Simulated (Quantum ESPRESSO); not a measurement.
# How the smearing moves the magnetism of Yb

How much do the magnetic results of Yb hang on the smearing?

Method: PBE; plane waves with SSSP 1.3 efficiency PBE potentials, no spin-orbit coupling (settings of the first rung), in Quantum ESPRESSO 7.5.

### 1. Starting point

The structure is cubic, space group Fm-3m (No. 225). The conventional cell has a = 5.486 Å, b = 5.486 Å, c = 5.486 Å, α = 90.00°, β = 90.00°, γ = 90.00°. Nearest to Yb lie 12 Yb at 3.88 Å.

The cell comes from the Crystallography Open Database.

### 2. Rung 1, start ferro +

File pw.in:

```
&CONTROL
  calculation = 'scf'
  prefix = 'pwscf'
  outdir = './tmp'
  pseudo_dir = './pseudo'
  disk_io = 'nowf'
/
&SYSTEM
  ibrav = 0
  nat = 1
  ntyp = 1
  ecutwfc = 50
  ecutrho = 400
  nbnd = 19
  occupations = 'smearing'
  smearing = 'fd'
  degauss = 0.02204959
  nspin = 2
  starting_magnetization(1) = 0.0417
/
&ELECTRONS
  conv_thr = 2d-09
  electron_maxstep = 150
  mixing_beta = 0.3
/
ATOMIC_SPECIES
Yb    173.0540 Yb.paw.z_24.atompaw.wentzcovitch.v1.2.upf
CELL_PARAMETERS bohr
   0.0000000000    5.1837077325    5.1837077325
   5.1837077325    0.0000000000    5.1837077325
   5.1837077325    5.1837077325    0.0000000000
ATOMIC_POSITIONS crystal
Yb      0.0000000000    0.0000000000    0.0000000000
K_POINTS automatic
8 8 8 0 0 0
```

Command:

```sh
OMP_NUM_THREADS=1 mpirun -n 2 pw.x -nk 2 -in pw.in > pw.out
```

The program printed:

```text
Program PWSCF v.7.5 starts

     file Yb.paw.z_24.atompaw.wentzcovitch.v1.2.upf: wavefunction(s)  6S 0P 5D 0D 4F 0F renormalized
     Message from routine setup:
     using ibrav=0 with symmetry is DISCOURAGED, use correct ibrav instead

     K-points division:     npool     =       2
     Subspace diagonalization in iterative solution of the eigenvalue problem:

     bravais-lattice index     =            0
     lattice parameter (alat)  =       7.3309  a.u.
     unit-cell volume          =     278.5810 (a.u.)^3
     number of atoms/cell      =            1
     number of atomic types    =            1
     number of electrons       =        24.00
     number of Kohn-Sham states=           19
     kinetic-energy cutoff     =      50.0000  Ry
     charge density cutoff     =     400.0000  Ry
     scf convergence threshold =      2.0E-09
     mixing beta               =       0.3000
     number of iterations used =            8  plain     mixing
     Exchange-correlation= SLA PW PBX PBC
                           (   1   4   3   4   0   0   0)

     celldm(1)=   7.330870  celldm(2)=   0.000000  celldm(3)=   0.000000
     celldm(4)=   0.000000  celldm(5)=   0.000000  celldm(6)=   0.000000

     crystal axes: (cart. coord. in units of alat)
               a(1) = (   0.000000   0.707107   0.707107 )
               a(2) = (   0.707107   0.000000   0.707107 )
               a(3) = (   0.707107   0.707107   0.000000 )

     reciprocal axes: (cart. coord. in units 2 pi/alat)
               b(1) = ( -0.707107  0.707107  0.707107 )
               b(2) = (  0.707107 -0.707107  0.707107 )
               b(3) = (  0.707107  0.707107 -0.707107 )

     PseudoPot. # 1 for Yb read from file:
     Yb.paw.z_24.atompaw.wentzcovitch.v1.2.upf
     Pseudo is Projector augmented-wave + core cor, Zval = 24.0

     atomic species   valence    mass     pseudopotential
     Yb               24.00   173.05400     Yb( 1.00)

     Starting magnetic structure
     atomic species   magnetization
     Yb              0.042

     48 Sym. Ops., with inversion, found

   Cartesian axes

     site n.     atom                  positions (alat units)
         1        Yb     tau(   1) = (   0.0000000   0.0000000   0.0000000  )

     number of k points=    29  Fermi-Dirac smearing, width (Ry)=  0.0220
                       cart. coord. in units 2pi/alat
        k(    1) = (   0.0000000   0.0000000   0.0000000), wk =   0.0019531
        k(    2) = (   0.0883883   0.0883883  -0.0883883), wk =   0.0156250
        k(    3) = (   0.1767767   0.1767767  -0.1767767), wk =   0.0156250
        k(    4) = (   0.2651650   0.2651650  -0.2651650), wk =   0.0156250
        k(    5) = (  -0.3535534  -0.3535534   0.3535534), wk =   0.0078125
        [... 24 further k-points ...]

     Dense  grid:    37509 G-vectors     FFT dimensions: (  48,  48,  48)

     Smooth grid:    13371 G-vectors     FFT dimensions: (  36,  36,  36)

     Generating pointlists ...
     new r_m :   0.4125 (alat units)  3.0240 (a.u.) for type    1

     Initial potential from superposition of free atoms

     starting charge      23.9960, renormalised to      24.0000
     Starting wfcs are   32 randomized atomic wfcs
     Checking if some PAW data can be deallocated...

     Self-consistent Calculation

     iteration #  1     ecut=    50.00 Ry     beta= 0.30
     Davidson diagonalization with overlap
     ethr =  1.00E-02,  avg # of iterations =  6.1

     total energy              =   -1010.95465378 Ry
     estimated scf accuracy    <       0.36190136 Ry

     total magnetization       =     0.09 Bohr mag/cell
     absolute magnetization    =     0.09 Bohr mag/cell

     iteration #  2     ecut=    50.00 Ry     beta= 0.30
     Davidson diagonalization with overlap
     ethr =  1.51E-03,  avg # of iterations =  2.1

     total energy              =   -1010.59160321 Ry
     estimated scf accuracy    <       3.01023138 Ry

     total magnetization       =     1.24 Bohr mag/cell
     absolute magnetization    =     1.24 Bohr mag/cell

     [... further iterations left out ...]

     iteration # 27     ecut=    50.00 Ry     beta= 0.30
     Davidson diagonalization with overlap
     ethr =  1.06E-11,  avg # of iterations =  2.0

     total energy              =   -1011.13370545 Ry
     estimated scf accuracy    <          2.7E-09 Ry

     total magnetization       =     0.00 Bohr mag/cell
     absolute magnetization    =     0.00 Bohr mag/cell

     iteration # 28     ecut=    50.00 Ry     beta= 0.30
     Davidson diagonalization with overlap
     ethr =  1.06E-11,  avg # of iterations =  1.0

     Magnetic moment per site  (integrated on atomic sphere of radius R)
     atom   1 (R=0.413)  charge= 22.8318  magn=  0.0000

     End of self-consistent calculation

     [... lines left out ...]
     the Fermi energy is     9.5074 ev

!    total energy              =   -1011.13370545 Ry
     total all-electron energy =     -1011.133705 Ry
     estimated scf accuracy    <          4.3E-11 Ry
     smearing contrib. (-TS)   =      -0.06116516 Ry
     internal energy E=F+TS    =   -1011.07254030 Ry

     The total energy is F=E-TS. E is the sum of the following terms:
     one-electron contribution =    -415.69791298 Ry
     hartree contribution      =     183.78211972 Ry
     xc contribution           =     -38.16428322 Ry
     ewald contribution        =    -254.72892097 Ry
     one-center paw contrib.   =    -486.26354284 Ry

     total magnetization       =     0.00 Bohr mag/cell
     absolute magnetization    =     0.00 Bohr mag/cell

     convergence has been achieved in  28 iterations

=------------------------------------------------------------------------------=
   JOB DONE.
=------------------------------------------------------------------------------=
```

Elapsed: 87 s, on 2 MPI ranks of Arm Neoverse V1, shared host; peak memory 0.5 GiB.

The spin moment in the atom's sphere vanishes on all atoms.

Read from the output:

| Property | Result |
| --- | --- |
| magnetization | 0 μB |
| final state | non-magnetic |

### 3. Rung 1, start antiferro q=(0,1/2,1/2) +-

The wavevector q is in fractions of the reciprocal vectors of the crystal's primitive cell, as the cells of these inputs are built from it; moments change sign between cells as cos(2π q·R).

File pw.in:

```
&CONTROL
  calculation = 'scf'
  prefix = 'pwscf'
  outdir = './tmp'
  pseudo_dir = './pseudo'
  disk_io = 'nowf'
/
&SYSTEM
  ibrav = 0
  nat = 2
  ntyp = 2
  ecutwfc = 50
  ecutrho = 400
  nbnd = 32
  occupations = 'smearing'
  smearing = 'fd'
  degauss = 0.02204959
  nspin = 2
  starting_magnetization(1) = 0.0417
  starting_magnetization(2) = -0.0417
/
&ELECTRONS
  conv_thr = 4d-09
  electron_maxstep = 150
  mixing_beta = 0.3
/
ATOMIC_SPECIES
Yb1   173.0540 Yb.paw.z_24.atompaw.wentzcovitch.v1.2.upf
Yb2   173.0540 Yb.paw.z_24.atompaw.wentzcovitch.v1.2.upf
CELL_PARAMETERS bohr
   0.0000000000    5.1837077325    5.1837077325
  10.3674154649    0.0000000000   10.3674154649
  10.3674154649    5.1837077325    5.1837077325
ATOMIC_POSITIONS crystal
Yb1     0.0000000000    0.0000000000    0.0000000000
Yb2     0.0000000000    0.5000000000    0.0000000000
K_POINTS automatic
8 4 8 0 0 0
```

The program printed:

```text
     [... lines left out ...]
Program PWSCF v.7.5 starts
     [... lines left out ...]
     number of atoms/cell      =            2
     [... lines left out ...]
     number of electrons       =        48.00
     number of Kohn-Sham states=           32
     kinetic-energy cutoff     =      50.0000  Ry
     charge density cutoff     =     400.0000  Ry
     scf convergence threshold =      4.0E-09
     [... lines left out ...]
     16 Sym. Ops., with inversion, found
     [... lines left out ...]
     number of k points=    39  Fermi-Dirac smearing, width (Ry)=  0.0220
     [... lines left out ...]
     iteration # 35     ecut=    50.00 Ry     beta= 0.30
     [... lines left out ...]
     Magnetic moment per site  (integrated on atomic sphere of radius R)
     atom   1 (R=0.412)  charge= 22.8318  magn=  0.0000
     atom   2 (R=0.412)  charge= 22.8318  magn=  0.0000
     [... lines left out ...]
     the Fermi energy is     9.5074 ev
!    total energy              =   -2022.26741090 Ry
     [... lines left out ...]
     estimated scf accuracy    <          2.0E-09 Ry
     smearing contrib. (-TS)   =      -0.12232280 Ry
     [... lines left out ...]
     total magnetization       =     0.00 Bohr mag/cell
     absolute magnetization    =     0.00 Bohr mag/cell
     convergence has been achieved in  35 iterations
```

Run time: 9.4 min. Hardware: 2 MPI ranks; peak memory 1 GiB; 19 min of CPU time.

The spin moment in the atom's sphere vanishes on all atoms.

Numbers from this step:

```
magnetization : 0 μB
final state   : non-magnetic
```

### 4. Rung 2, start ferro +

File pw.in:

```
&CONTROL
  calculation = 'scf'
  prefix = 'pwscf'
  outdir = './tmp'
  pseudo_dir = './pseudo'
  disk_io = 'nowf'
/
&SYSTEM
  ibrav = 0
  nat = 1
  ntyp = 1
  ecutwfc = 50
  ecutrho = 400
  nbnd = 19
  occupations = 'smearing'
  smearing = 'fd'
  degauss = 0.00734986
  nspin = 2
  starting_magnetization(1) = 0.0417
/
&ELECTRONS
  conv_thr = 2d-09
  electron_maxstep = 150
  mixing_beta = 0.3
/
ATOMIC_SPECIES
Yb    173.0540 Yb.paw.z_24.atompaw.wentzcovitch.v1.2.upf
CELL_PARAMETERS bohr
   0.0000000000    5.1837077325    5.1837077325
   5.1837077325    0.0000000000    5.1837077325
   5.1837077325    5.1837077325    0.0000000000
ATOMIC_POSITIONS crystal
Yb      0.0000000000    0.0000000000    0.0000000000
K_POINTS automatic
8 8 8 0 0 0
```

The program printed:

```text
     [... lines left out ...]
Program PWSCF v.7.5 starts
     [... lines left out ...]
     number of atoms/cell      =            1
     [... lines left out ...]
     number of electrons       =        24.00
     number of Kohn-Sham states=           19
     kinetic-energy cutoff     =      50.0000  Ry
     charge density cutoff     =     400.0000  Ry
     scf convergence threshold =      2.0E-09
     [... lines left out ...]
     48 Sym. Ops., with inversion, found
     [... lines left out ...]
     number of k points=    29  Fermi-Dirac smearing, width (Ry)=  0.0073
     [... lines left out ...]
     iteration # 34     ecut=    50.00 Ry     beta= 0.30
     [... lines left out ...]
     Magnetic moment per site  (integrated on atomic sphere of radius R)
     atom   1 (R=0.413)  charge= 22.8578  magn= -0.0000
     [... lines left out ...]
     the Fermi energy is     9.5586 ev
!    total energy              =   -1011.10448069 Ry
     [... lines left out ...]
     estimated scf accuracy    <          1.9E-09 Ry
     smearing contrib. (-TS)   =      -0.00765720 Ry
     [... lines left out ...]
     total magnetization       =    -0.00 Bohr mag/cell
     absolute magnetization    =     0.00 Bohr mag/cell
     convergence has been achieved in  34 iterations
```

Elapsed: 1.7 min, on 2 MPI ranks; peak memory 0.5 GiB.

This step gave:

```yaml
magnetization: 0 μB
final_state: non-magnetic
largest_moment: 0 μB
```

### 5. Rung 2, start antiferro q=(0,1/2,1/2) +-

File pw.in:

```
&CONTROL
  calculation = 'scf'
  prefix = 'pwscf'
  outdir = './tmp'
  pseudo_dir = './pseudo'
  disk_io = 'nowf'
/
&SYSTEM
  ibrav = 0
  nat = 2
  ntyp = 2
  ecutwfc = 50
  ecutrho = 400
  nbnd = 32
  occupations = 'smearing'
  smearing = 'fd'
  degauss = 0.00734986
  nspin = 2
  starting_magnetization(1) = 0.0417
  starting_magnetization(2) = -0.0417
/
&ELECTRONS
  conv_thr = 4d-09
  electron_maxstep = 150
  mixing_beta = 0.3
/
ATOMIC_SPECIES
Yb1   173.0540 Yb.paw.z_24.atompaw.wentzcovitch.v1.2.upf
Yb2   173.0540 Yb.paw.z_24.atompaw.wentzcovitch.v1.2.upf
CELL_PARAMETERS bohr
   0.0000000000    5.1837077325    5.1837077325
  10.3674154649    0.0000000000   10.3674154649
  10.3674154649    5.1837077325    5.1837077325
ATOMIC_POSITIONS crystal
Yb1     0.0000000000    0.0000000000    0.0000000000
Yb2     0.0000000000    0.5000000000    0.0000000000
K_POINTS automatic
8 4 8 0 0 0
```

The program printed:

```text
     [... lines left out ...]
Program PWSCF v.7.5 starts
     [... lines left out ...]
     number of atoms/cell      =            2
     [... lines left out ...]
     number of electrons       =        48.00
     number of Kohn-Sham states=           32
     kinetic-energy cutoff     =      50.0000  Ry
     charge density cutoff     =     400.0000  Ry
     scf convergence threshold =      4.0E-09
     [... lines left out ...]
     16 Sym. Ops., with inversion, found
     [... lines left out ...]
     number of k points=    39  Fermi-Dirac smearing, width (Ry)=  0.0073
     [... lines left out ...]
     iteration # 26     ecut=    50.00 Ry     beta= 0.30
     [... lines left out ...]
     Magnetic moment per site  (integrated on atomic sphere of radius R)
     atom   1 (R=0.412)  charge= 22.8577  magn= -0.0001
     atom   2 (R=0.412)  charge= 22.8578  magn= -0.0001
     [... lines left out ...]
     the Fermi energy is     9.5586 ev
!    total energy              =   -2022.20896138 Ry
     [... lines left out ...]
     estimated scf accuracy    <          3.8E-09 Ry
     smearing contrib. (-TS)   =      -0.01531100 Ry
     [... lines left out ...]
     total magnetization       =     0.00 Bohr mag/cell
     absolute magnetization    =     0.00 Bohr mag/cell
     convergence has been achieved in  26 iterations
```

Elapsed: 7.2 min, on 2 MPI ranks; peak memory 1 GiB.

Numbers from this step:

```
magnetization  : 0 μB
final state    : non-magnetic
largest moment : 0 μB
```

### 6. Rung 3, start ferro +

File pw.in:

```
&CONTROL
  calculation = 'scf'
  prefix = 'pwscf'
  outdir = './tmp'
  pseudo_dir = './pseudo'
  disk_io = 'nowf'
/
&SYSTEM
  ibrav = 0
  nat = 1
  ntyp = 1
  ecutwfc = 50
  ecutrho = 400
  nbnd = 19
  occupations = 'smearing'
  smearing = 'fd'
  degauss = 0.00183747
  nspin = 2
  starting_magnetization(1) = 0.0417
/
&ELECTRONS
  conv_thr = 2d-09
  electron_maxstep = 150
  mixing_beta = 0.3
/
ATOMIC_SPECIES
Yb    173.0540 Yb.paw.z_24.atompaw.wentzcovitch.v1.2.upf
CELL_PARAMETERS bohr
   0.0000000000    5.1837077325    5.1837077325
   5.1837077325    0.0000000000    5.1837077325
   5.1837077325    5.1837077325    0.0000000000
ATOMIC_POSITIONS crystal
Yb      0.0000000000    0.0000000000    0.0000000000
K_POINTS automatic
8 8 8 0 0 0
```

The program printed:

```text
     [... lines left out ...]
Program PWSCF v.7.5 starts
     [... lines left out ...]
     number of atoms/cell      =            1
     [... lines left out ...]
     number of electrons       =        24.00
     number of Kohn-Sham states=           19
     kinetic-energy cutoff     =      50.0000  Ry
     charge density cutoff     =     400.0000  Ry
     scf convergence threshold =      2.0E-09
     [... lines left out ...]
     48 Sym. Ops., with inversion, found
     [... lines left out ...]
     number of k points=    29  Fermi-Dirac smearing, width (Ry)=  0.0018
     [... lines left out ...]
     iteration # 35     ecut=    50.00 Ry     beta= 0.30
     [... lines left out ...]
     Magnetic moment per site  (integrated on atomic sphere of radius R)
     atom   1 (R=0.413)  charge= 22.8686  magn=  0.0000
     [... lines left out ...]
     the Fermi energy is     9.5531 ev
!    total energy              =   -1011.10155841 Ry
     [... lines left out ...]
     estimated scf accuracy    <          1.8E-09 Ry
     smearing contrib. (-TS)   =      -0.00013457 Ry
     [... lines left out ...]
     total magnetization       =     0.00 Bohr mag/cell
     absolute magnetization    =     0.00 Bohr mag/cell
     convergence has been achieved in  35 iterations
```

It took 1.9 min on 2 MPI ranks; peak memory 0.5 GiB; 3.7 min of CPU time.

This step gave:

| Item | Value |
| --- | --- |
| magnetization | 0 μB |
| final state | non-magnetic |
| largest moment | 0 μB |

### 7. Rung 3, start antiferro q=(0,1/2,1/2) +-

File pw.in:

```
&CONTROL
  calculation = 'scf'
  prefix = 'pwscf'
  outdir = './tmp'
  pseudo_dir = './pseudo'
  disk_io = 'nowf'
/
&SYSTEM
  ibrav = 0
  nat = 2
  ntyp = 2
  ecutwfc = 50
  ecutrho = 400
  nbnd = 32
  occupations = 'smearing'
  smearing = 'fd'
  degauss = 0.00183747
  nspin = 2
  starting_magnetization(1) = 0.0417
  starting_magnetization(2) = -0.0417
/
&ELECTRONS
  conv_thr = 4d-09
  electron_maxstep = 150
  mixing_beta = 0.3
/
ATOMIC_SPECIES
Yb1   173.0540 Yb.paw.z_24.atompaw.wentzcovitch.v1.2.upf
Yb2   173.0540 Yb.paw.z_24.atompaw.wentzcovitch.v1.2.upf
CELL_PARAMETERS bohr
   0.0000000000    5.1837077325    5.1837077325
  10.3674154649    0.0000000000   10.3674154649
  10.3674154649    5.1837077325    5.1837077325
ATOMIC_POSITIONS crystal
Yb1     0.0000000000    0.0000000000    0.0000000000
Yb2     0.0000000000    0.5000000000    0.0000000000
K_POINTS automatic
8 4 8 0 0 0
```

The program printed:

```text
     [... lines left out ...]
Program PWSCF v.7.5 starts
     [... lines left out ...]
     number of atoms/cell      =            2
     [... lines left out ...]
     number of electrons       =        48.00
     number of Kohn-Sham states=           32
     kinetic-energy cutoff     =      50.0000  Ry
     charge density cutoff     =     400.0000  Ry
     scf convergence threshold =      4.0E-09
     [... lines left out ...]
     16 Sym. Ops., with inversion, found
     [... lines left out ...]
     number of k points=    39  Fermi-Dirac smearing, width (Ry)=  0.0018
     [... lines left out ...]
     iteration # 34     ecut=    50.00 Ry     beta= 0.30
     [... lines left out ...]
     Magnetic moment per site  (integrated on atomic sphere of radius R)
     atom   1 (R=0.412)  charge= 22.8686  magn= -0.0000
     atom   2 (R=0.412)  charge= 22.8686  magn=  0.0000
     [... lines left out ...]
     the Fermi energy is     9.5531 ev
!    total energy              =   -2022.20311681 Ry
     [... lines left out ...]
     estimated scf accuracy    <          1.1E-09 Ry
     smearing contrib. (-TS)   =      -0.00026917 Ry
     [... lines left out ...]
     total magnetization       =    -0.00 Bohr mag/cell
     absolute magnetization    =     0.00 Bohr mag/cell
     convergence has been achieved in  34 iterations
```

It took 9.5 min on 2 MPI ranks; peak memory 1 GiB.

Numbers from this step:

```yaml
magnetization: 0 μB
final_state: non-magnetic
largest_moment: 0 μB
```

(Part 1 of 2 ends here.)

[Logs and program files are shortened in this print: banners, set-up blocks, solver, clock and traceback lines can be left out without a mark of their own.]

[Logs are printed without paths, hosts, clocks, repeated set-up lines and the standing remarks that a program may print on its own settings, such as how far it seeks lower states.]

[Hosts, paths, dates, database ids (printed as entryN), source tags and the programs' standing remarks are cut or masked in the printed files.]

[Where a cell is said to come from a database of computed structures, the database is the Materials Project.]
